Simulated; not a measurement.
# 1T-ZrSe2 monolayer in a perpendicular field, part 2 of 2

Wanted: the out-of-plane response of the 1T-ZrSe2 monolayer. A positive field points along +c.

Plane-wave DFT, PBE-D3(BJ), built-in PAW.

So far. Step 2 (Relaxing the slab): The lattice constant a goes from 3.800 to 3.755 Å.

**3. Atoms held, field 0**

A sawtooth potential applies the field, turning back in the middle of the vacuum. With the dipole correction the typed value is the field outside the slab. The induced dipole is small, so the SCF threshold is tight.

The cell differs from the one that the last finished run ended in (c 37.963 → 21.188 Å).

input.yaml reads:

```yaml
crystal:
  lattice:
    - [3.7546306301, 0.0, 0.0]
    - [-1.8773153151, 3.2516055075, 0.0]
    - [0.0, 0.0, 21.1876931828]
  atoms:
    - { symbol: Se, position: [0.6666666667, 0.3333333333, 0.4247748881] }
    - { symbol: Zr, position: [0.0, 0.0, 0.5] }
    - { symbol: Se, position: [0.3333333333, 0.6666666667, 0.5752251119] }
kpoints:
  mp_grid: { grid: [12, 12, 1] }
  band_path:
    path: [[0, 0, 0], [0.5, 0, 0], [0.33333333, 0.33333333, 0], [0, 0, 0]]
    npoints: 16
hamiltonian:
  xc: pbe
  dispersion: d3bj
scf:
  occupations: { method: fermi_dirac, width: 0.02585 }
  convergence: { dr2_threshold: 1.0e-10 }
efield:
  axis: 3
  dipole_correction: true
  ramp_position: 0.97
  ramp_width: 0.06
  amplitude: 0
output:
  dos: { projected: true, e_range: [-6, 5] }
  write_potential: true
  write_density: true
  volumetric_format: npy
  elf: true
```

Command:

```bash
> dft run input.yaml --threads 2 --pin off --max-ram 3072MiB --backend cpu --events-out ev --progress --plain --runs-dir out
```

Numbers of over 12 decimals in the logs are rounded to 6 here.

The program printed:

```text
[...]
Crystal: 3 atoms, lattice volume = 258.672 Å³
Basis set: ecut = 420 eV, 5087 PW (Γ)
Bands: 27, of which v1, the nominal top of the filled ones, is band 22 counted from 1 (21 counted from 0)
Symmetry: 6 space group operations
k-points: 19 of 144 (time reversal used)
[...]
SCF iter   1: F=—  HF=-15126.872595 eV  |F-HF|=—  |Δ(HF+E_count)|=         —  Δρ=7.22e-4  dr2=2.37e-3  ethr=1.77e-3  p=0.000 e·Å  D=7.45e-15 V/Å  ΔV_dip=-0.00 eV  dr2_dipole=3.82e-9  V_vac-E_F(+/−)=5.25/5.25 eV  ⟨swp⟩=7.6  Hψ=2326  notcnv=0
efield: sawtooth ramp at fractional position 0.9700 (set: `efield.ramp_position`, or a place that a band, a saddle search or an elastic batch's reference lends), width 0.0600; the density the first Hamiltonian is built on has a dipole p = 0.000 e·Å; the dipole correction subtracts the counter field D = 7.45e-15 V/Å, which shifts the + side's vacuum level by -0.00 eV against the − side's; the planar-averaged density in the ramp window peaks in size at 3.7e-6 e/Å³
[...]
SCF iter   2: F=—  HF=-15126.872215 eV  |F-HF|=—  |Δ(HF+E_count)|=   3.80e-4  Δρ=4.33e-4  dr2=5.43e-4  ethr=5.39e-6  p=-0.000 e·Å  D=-1.50e-5 V/Å  ΔV_dip=0.00 eV  dr2_dipole=3.01e-8  V_vac-E_F(+/−)=5.31/5.31 eV  ⟨swp⟩=2.5  Hψ=1164  notcnv=0  defer=13
[...]
SCF iter   9: F=-15126.872937 eV  HF=-15126.872937 eV  |F-HF|=7.28e-11  |Δ(HF+E_count)|=   5.33e-9  Δρ=2.03e-7  dr2=9.00e-11  ethr=1.00e-12  p=-0.000 e·Å  D=-1.30e-7 V/Å  ΔV_dip=0.00 eV  dr2_dipole=1.48e-12  V_vac-E_F(+/−)=5.34/5.34 eV  ⟨swp⟩=5.6  Hψ=1866  notcnv=0
SCF 1 converged in 9 iterations: F = -15126.872937 eV  dr2 = 9.00e-11
[...]
NSCF: frozen V_eff on 49 k-points
efield: sawtooth ramp at fractional position 0.9700 (kept from the solve that this one continues, or follows in the run), width 0.0600; the density the first Hamiltonian is built on has a dipole p = -0.000 e·Å; the dipole correction subtracts the counter field D = -1.30e-7 V/Å, which shifts the + side's vacuum level by +0.00 eV against the − side's; the planar-averaged density in the ramp window peaks in size at 4.3e-6 e/Å³
WARN: The output density's exchange-correlation potential varies sharply where the density is thin. Do not read a vacuum level from v_tot or v_xc, or from such a field of the output density. On a cell that repeats whose density bears no net charge and no dipole along the vacuum's axis use v_es (v_loc + v_h of the components); under efield.dipole_correction with no amplitude use v_es + v_field, which holds any externa [...]
SCF converged after 9 iterations
Free energy (F): -15126.872937 eV
[...]
Internal energy: -15126.872926 eV  (E = F + TS)
E sigma→0 (E₀):  -15126.872931 eV
Entropy (-TS):   -0.000011 eV (-0.004 meV/atom)
Fermi energy:    -1.089484 eV
Dipole field:    D = 0.000001 V/Å  (p = 0.000002 e·Å, saw-weighted, corrected)
Work function:   Φ+ = 5.3384 eV   Φ− = 5.3385 eV
Levels:          The Fermi level and band energies are counted from a zero that moves with the ramp; work functions are not
[...]
--- Band table (eV; the first three rows and the last of 19) ---
  k-point 0: bands = [... 18 lower, -3.7774, -2.5200, -1.2710, -1.2710, -0.1694, -0.1694, 0.3489, 3.2057, ... 1 higher]
  k-point 1: bands = [... 18 lower, -3.7434, -2.3165, -1.8712, -1.5360, -0.1014, 0.1187, 0.5184, 2.7574, ... 1 higher]
  k-point 2: bands = [... 18 lower, -3.6662, -2.9149, -2.0778, -1.9511, -0.2371, 0.5882, 0.8541, 2.3159, ... 1 higher]
  k-point 18: bands = [... 18 lower, -4.7726, -3.4744, -3.4744, -3.3318, 0.6326, 1.1369, 1.1369, 3.1536, ... 1 higher]
```

Wall time 10 s (2 threads of Arm Neoverse V2, shared host); peak memory 0.54 GiB; 21 s of CPU time.

Reading the cycles: dr2 is the Hartree energy of the density residual (eV), the measure of convergence; HF is the Harris–Foulkes estimate of the energy, which meets the free energy F at convergence.

Numbers from this step:

```
dipole along the normal            : 1.87e-6 e·Å
gap along the path                 : 0.3798 eV
smallest direct gap along the path : 1.102 eV
ionisation energy, upper face      : 5.520 eV
electron affinity, upper face      : 5.140 eV
gap, the smaller of path and mesh  : 0.3798 eV
```

Running mean over a fixed 2.5 Å (it still follows the layers) of the planar mean; the ramp of the sawtooth is left out. Table of electron's electrostatic potential energy less the Fermi level by z:

| z (Å) | electron's electrostatic potential energy less the Fermi level (eV) |
| --- | --- |
| 2.94 | 5.34 |
| 3.38 | 5.34 |
| 3.83 | 5.34 |
| 4.12 | 5.34 |
| 4.56 | 5.34 |
| 5.00 | 5.34 |
| 5.44 | 5.33 |
| 5.89 | 5.32 |
| 6.18 | 5.29 |
| 6.62 | 5.15 |
| 7.06 | 4.62 |
| 7.50 | 3.45 |
| 7.95 | 2.03 |
| 8.39 | 0.372 |
| 8.68 | -0.877 |
| 9.12 | -3.34 |
| 9.56 | -6.01 |
| 10.01 | -7.44 |
| 10.45 | -7.88 |
| 10.74 | -7.88 |
| 11.18 | -7.44 |
| 11.62 | -6.01 |
| 12.07 | -3.34 |
| 12.51 | -0.877 |
| 12.80 | 0.372 |
| 13.24 | 2.03 |
| 13.68 | 3.45 |
| 14.13 | 4.62 |
| 14.57 | 5.15 |
| 15.01 | 5.29 |
| 15.30 | 5.32 |
| 15.74 | 5.33 |
| 16.18 | 5.34 |
| 16.63 | 5.34 |
| 17.07 | 5.34 |
| 17.36 | 5.34 |
| 17.80 | 5.34 |
| 18.25 | 5.34 |

The density of states has structure finer than the step of the table below, so its rows give means over 0.25 eV, whole bins alone (the curve runs from -6 to 2.19 eV). Peaks (eV: height): -3.790: 4.75, -3.490: 10.1, -2.800: 13.7, -2.640: 17.8, -2.440: 5.49, -1.750: 6.50, 1.000: 3.74.

Density of states against energy, zero at the Fermi level of the run, which the smearing sets inside the gap; means over each step:

| energy (eV) | density of states (states/eV a cell) |
| --- | --- |
| -5.00 | 0 |
| -4.75 | 0.430 |
| -4.50 | 1.20 |
| -4.25 | 2.07 |
| -4.00 | 2.51 |
| -3.75 | 3.16 |
| -3.50 | 5.48 |
| -3.25 | 0.846 |
| -3.00 | 3.04 |
| -2.75 | 6.80 |
| -2.50 | 6.11 |
| -2.25 | 2.00 |
| -2.00 | 1.91 |
| -1.75 | 3.55 |
| -1.50 | 3.22 |
| -1.25 | 2.90 |
| -1.00 | 2.18 |
| -0.75 | 0.663 |
| -0.50 | 0.319 |
| -0.25 | 0.107 |
| 0.00 | 0 |
| 0.25 | 0.467 |
| 0.50 | 1.32 |
| 0.75 | 1.59 |
| 1.00 | 2.70 |
| 1.25 | 1.63 |
| 1.50 | 1.51 |
| 1.75 | 2.08 |
| 2.00 | 2.36 |

Projected DOS per atom over height of the atomic layer and energy from the Fermi level. Layers: Se Zr Se from below.

Ten even steps from '_' (0.00 states/eV) to '@' (1.92 states/eV), each cell a mean:
```
..@@..
..**..
__**__
..@@..
__++__
______
______
______
==__==
**..**
##::##
--..--
@@%%@@
%%##%%
......
@@++@@
======
::--::
......
______
______
______
```
Columns: height of the atomic layer (Å) from 9 to 12.2; rows upwards: energy from the Fermi level (eV) from -5.96 to 2.14.

The electronic bands at the labelled points (eV, zero at the Fermi level of the run, which the smearing sets inside the gap):

| point | band 19 | band 20 | band 21 | band 22 | band 23 | band 24 | band 25 | band 26 |
| --- | --- | --- | --- | --- | --- | --- | --- | --- |
| Γ | -2.69 | -1.43 | -0.18 | -0.18 | 0.92 | 0.92 | 1.44 | 4.30 |
| halfway | -2.77 | -2.53 | -1.15 | -1.07 | 0.60 | 2.04 | 2.25 | 3.50 |
| M | -2.84 | -2.66 | -1.76 | -1.24 | 0.20 | 2.47 | 2.86 | 4.58 |
| halfway | -2.75 | -2.62 | -2.31 | -1.83 | 1.01 | 2.42 | 2.57 | 3.97 |
| K | -3.68 | -2.38 | -2.38 | -2.24 | 1.72 | 2.23 | 2.23 | 4.24 |
| halfway | -3.08 | -2.30 | -1.96 | -1.07 | 1.19 | 1.57 | 2.59 | 3.56 |
| Γ | -2.69 | -1.43 | -0.18 | -0.18 | 0.92 | 0.92 | 1.44 | 4.30 |

Electrostatic potential energy in the ca plane at fractional y = 0.000, with atoms of Zr within 0.2 Å of it. With pseudopotentials it is smooth inside the atoms' cores, unlike the true potential.

Values in eV, 6 rows by 16 columns, each cell a mean:
```
  4   4   4   4   4   4   4  -2 -29 -29  -2   4   4   4   4   4
  4   4   4   4   4   4   3  -1 -11 -10   0   3   4   4   4   4
  4   4   4   4   4   4   2  -3  -1  -1  -3   2   4   4   4   4
  4   4   4   4   4   4   2  -2  -2  -2  -2   2   4   4   4   4
  4   4   4   4   4   4   3  -1 -18 -17   0   3   4   4   4   4
  4   4   4   4   4   4   4  -3 -31 -31  -2   4   4   4   4   4
```
Columns run along c (16.0 Å, from fractional 0.08 to 0.84 of the cell; values clipped at the 3rd and 97th percentile), rows up along a (3.8 Å). Atoms in or near the plane, at fractional coordinates: Zr at (0.50, 0.00).

Valence density in the ca plane at fractional y = 0.000, with atoms of Zr within 0.2 Å of it. It is the smooth field of the valence electrons, not physical close to the nuclei.

Ten steps, logarithmic in the rise over the least value, from '0' (0.0 e/Å³) to '9' (3.9 e/Å³), each cell a mean:
```
00000000000000000011247999853210000000000000
00000000000000000112335888643221000000000000
00000000000000000123444555444332100000000000
00000000000000001234444333444432100000000000
00000000000000001234554333445543100000000000
00000000000000001234544333445442100000000000
00000000000000001133444444444432100000000000
00000000000000000123345677543321000000000000
00000000000000000012246999753211000000000000
00000000000000000011247999852210000000000000
```
Columns run along c (16.0 Å, from fractional 0.08 to 0.84 of the cell), rows up along a (3.8 Å). Atoms in or near the plane, at fractional coordinates: Zr at (0.50, 0.00).

ELF in the ca plane at fractional y = 0.000, with atoms of Zr within 0.2 Å of it. It is the smooth field of the valence electrons, not physical close to the nuclei.

Ten even steps from '0' (0.00) to '9' (0.77), each cell a mean:
```
00000000000000000001116968930110000000000000
00000000000000000123323899523331000000000000
00000000000000001367763233247764210000000000
00000000000000014689986312589987521000000000
00000000000000125799998523799998631000000000
00000000000000024799997423689998631000000000
00000000000000013578874211368886410000000000
00000000000000001245532576335543100000000000
00000000000000000012115999821210000000000000
00000000000000000000017826930000000000000000
```
Columns run along c (16.0 Å, from fractional 0.08 to 0.84 of the cell), rows up along a (3.8 Å). Atoms in or near the plane, at fractional coordinates: Zr at (0.50, 0.00).

The gap is 0.38 eV, with the valence edge 5.52 eV and the conduction edge 5.14 eV under the upper vacuum level.

**4. Single point, field 0.1 V/Å**

Changes to input.yaml since step 3:

```diff
@@ -25,5 +25,4 @@
   ramp_width: 0.06
-  amplitude: 0
+  amplitude: 0.1
 output:
-  dos: { projected: true, e_range: [-6, 5] }
   write_potential: true
@@ -31,2 +30 @@
   volumetric_format: npy
-  elf: true
```

The program printed:

```text
[...]
Crystal: 3 atoms, lattice volume = 258.672 Å³
Basis set: ecut = 420 eV, 5087 PW (Γ)
Bands: 27, of which v1, the nominal top of the filled ones, is band 22 counted from 1 (21 counted from 0)
Symmetry: 6 space group operations
k-points: 19 of 144 (time reversal used)
[...]
k-point 0: bands = [... 18 lower, -3.7779, -2.5205, -1.2714, -1.2714, -0.1698, -0.1698, 0.3483, 3.1736, ... 1 higher]
  k-point 1: bands = [... 18 lower, -3.7439, -2.3170, -1.8716, -1.5364, -0.1018, 0.1183, 0.5178, 2.7555, ... 1 higher]
  k-point 2: bands = [... 18 lower, -3.6667, -2.9154, -2.0783, -1.9516, -0.2375, 0.5878, 0.8534, 2.3146, ... 1 higher]
  k-point 18: bands = [... 18 lower, -4.7731, -3.4865, -3.4631, -3.3321, 0.6322, 1.1358, 1.1370, 3.1480, ... 1 higher]
[key lines of the parts left out:]
SCF converged after 12 iterations
Free energy (F): -15126.874713 eV
Fermi energy:    -1.089897 eV
Dipole field:    D = 0.024852 V/Å  (p = 0.035526 e·Å, saw-weighted, corrected)
```

It took 11 s on 2 threads; peak memory 0.49 GiB.

The dipole is 0.0355 e·Å, and the gap 0.380 eV.

**5. Atoms held, field -0.1 V/Å**

Changes to input.yaml since step 4:

```diff
@@ -25,3 +25,3 @@
   ramp_width: 0.06
-  amplitude: 0.1
+  amplitude: -0.1
 output:
```

The program printed:

```text
[...]
Crystal: 3 atoms, lattice volume = 258.672 Å³
Basis set: ecut = 420 eV, 5087 PW (Γ)
Bands: 27, of which v1, the nominal top of the filled ones, is band 22 counted from 1 (21 counted from 0)
Symmetry: 6 space group operations
k-points: 19 of 144 (time reversal used)
[...]
k-point 0: bands = [... 18 lower, -3.7779, -2.5205, -1.2714, -1.2714, -0.1698, -0.1698, 0.3483, 3.1736, ... 1 higher]
  k-point 1: bands = [... 18 lower, -3.7439, -2.3170, -1.8716, -1.5364, -0.1018, 0.1183, 0.5178, 2.7555, ... 1 higher]
  k-point 2: bands = [... 18 lower, -3.6667, -2.9154, -2.0783, -1.9516, -0.2375, 0.5878, 0.8534, 2.3146, ... 1 higher]
  k-point 18: bands = [... 18 lower, -4.7731, -3.4865, -3.4631, -3.3321, 0.6322, 1.1358, 1.1370, 3.1480, ... 1 higher]
[key lines of the parts left out:]
SCF converged after 12 iterations
Free energy (F): -15126.874713 eV
Fermi energy:    -1.089897 eV
Dipole field:    D = -0.024852 V/Å  (p = -0.035526 e·Å, saw-weighted, corrected)
```

The job ended after 11 s (2 threads; peak memory 0.49 GiB).

The dipole is -0.0355 e·Å, and the gap 0.380 eV.

**6. Response, atoms held**

This step: plane-wave DFT, PBE-D3(BJ), built-in PAW; response to a field along the normal, atoms held.

The dipoles give the slope, and the difference of two potentials shows where the field is screened.

This step gave:

```yaml
equivalent_conductor_thickness_p_eps_0ae: 5.266 Å
distance_between_the_outer_atoms: 3.188 Å
```

Table of dipole of the cell by applied field:

| applied field (V/Å) | dipole of the cell (e·Å) |
| --- | --- |
| -0.1000 | -0.0355 |
| 0.0000 | 1.9e-6 |
| 0.1000 | 0.0355 |

Local field over the applied field, running mean. From the potentials at -0.1 and 0.1 V/Å; running mean over 2.5 Å. Table of local field over applied field by z:

| z (Å) | local field over applied field |
| --- | --- |
| 4.12 | 1.000 |
| 4.41 | 0.999 |
| 4.86 | 0.997 |
| 5.15 | 0.995 |
| 5.59 | 0.987 |
| 5.89 | 0.976 |
| 6.18 | 0.956 |
| 6.62 | 0.898 |
| 6.92 | 0.833 |
| 7.21 | 0.748 |
| 7.65 | 0.597 |
| 7.95 | 0.492 |
| 8.39 | 0.336 |
| 8.68 | 0.240 |
| 8.98 | 0.162 |
| 9.42 | 0.0882 |
| 9.71 | 0.0657 |
| 10.01 | 0.0537 |
| 10.45 | 0.0434 |
| 10.74 | 0.0434 |
| 11.18 | 0.0537 |
| 11.48 | 0.0657 |
| 11.77 | 0.0882 |
| 12.21 | 0.162 |
| 12.51 | 0.240 |
| 12.80 | 0.336 |
| 13.24 | 0.492 |
| 13.54 | 0.597 |
| 13.98 | 0.748 |
| 14.27 | 0.833 |
| 14.57 | 0.898 |
| 15.01 | 0.956 |
| 15.30 | 0.976 |
| 15.60 | 0.987 |
| 16.04 | 0.995 |
| 16.33 | 0.997 |
| 16.77 | 0.999 |
| 17.07 | 1.000 |

Electrons, planar mean, per unit field. The induced electron density by z:

| z (Å) | induced electron density (e/Å³ per V/Å) |
| --- | --- |
| 4.12 | 1.8e-6 |
| 4.41 | 3.6e-6 |
| 4.86 | 1.0e-5 |
| 5.15 | 2.1e-5 |
| 5.59 | 5.7e-5 |
| 5.89 | 1.1e-4 |
| 6.18 | 2.1e-4 |
| 6.62 | 5.1e-4 |
| 6.92 | 9.1e-4 |
| 7.21 | 0.00155 |
| 7.65 | 0.00295 |
| 7.95 | 0.00368 |
| 8.39 | 0.00269 |
| 8.68 | 0.00129 |
| 8.98 | 5.8e-4 |
| 9.42 | 5.7e-4 |
| 9.71 | 5.0e-5 |
| 10.01 | -7.4e-4 |
| 10.45 | -2.9e-4 |
| 10.74 | 2.8e-4 |
| 11.18 | 7.4e-4 |
| 11.48 | -5.0e-5 |
| 11.77 | -5.7e-4 |
| 12.21 | -5.8e-4 |
| 12.51 | -0.00129 |
| 12.80 | -0.00269 |
| 13.24 | -0.00368 |
| 13.54 | -0.00295 |
| 13.98 | -0.00155 |
| 14.27 | -9.1e-4 |
| 14.57 | -5.1e-4 |
| 15.01 | -2.1e-4 |
| 15.30 | -1.1e-4 |
| 15.60 | -5.7e-5 |
| 16.04 | -2.1e-5 |
| 16.33 | -1.0e-5 |
| 16.77 | -3.6e-6 |
| 17.07 | -1.8e-6 |

The smaller of the gaps on the path and on the k-mesh, counted as 0 under 0.03 eV. The gap stays at 0.380 eV for applied field from -0.1 to 0.1 V/Å.

By hand: between -0.1 and 0.1 V/Å the dipole changes by 0.07105 e·Å, a slope of 0.3553 e·Å²/V. A perfect conductor of thickness t has p = ε₀AEt, so t = 180.95 × 0.3553 / 12.209 = 5.27 Å (e/ε₀ = 180.95 V·Å, A in Å²).

The induced dipole is that of a conductor 5.27 Å thick.

**7. What came out**

```
gap without field                          : 0.380 eV
ionisation energy, upper face              : 5.52 eV
electron affinity, upper face              : 5.14 eV
equivalent conductor thickness, atoms held : 5.27 Å
```

What this shows: The induced dipole equals that of a perfect conductor 5.27 Å thick, while the outer atoms lie 3.19 Å apart; an out-of-plane ε follows only once a thickness t is chosen, by 1 − 1/ε = 5.27 Å / t. The gap stays within 0.01 eV of 0.38 eV over the fields run, up to 0.1 V/Å in size. Semilocal functionals give gaps that are too small, and excitons are not included. Spin-orbit coupling is left out.

[Logs are printed without paths, hosts, clocks, repeated set-up lines and the standing remarks that a program may print on its own settings, such as how far it seeks lower states.]

[Hosts, paths, dates, database ids (printed as entryN), source tags and the programs' standing remarks are cut or masked in the printed files.]

[Maps of the electrostatic potential energy from the program leave out the sawtooth potential of an applied field or a dipole correction, so their vacuum need not be flat; planar profiles and work functions include it.]

[The density of states shown here was stored with 400 of the rows of the run's finer table, so its peaks can read low, often by over a quarter, or be missed, and its means over a window can be off by a tenth or more.]
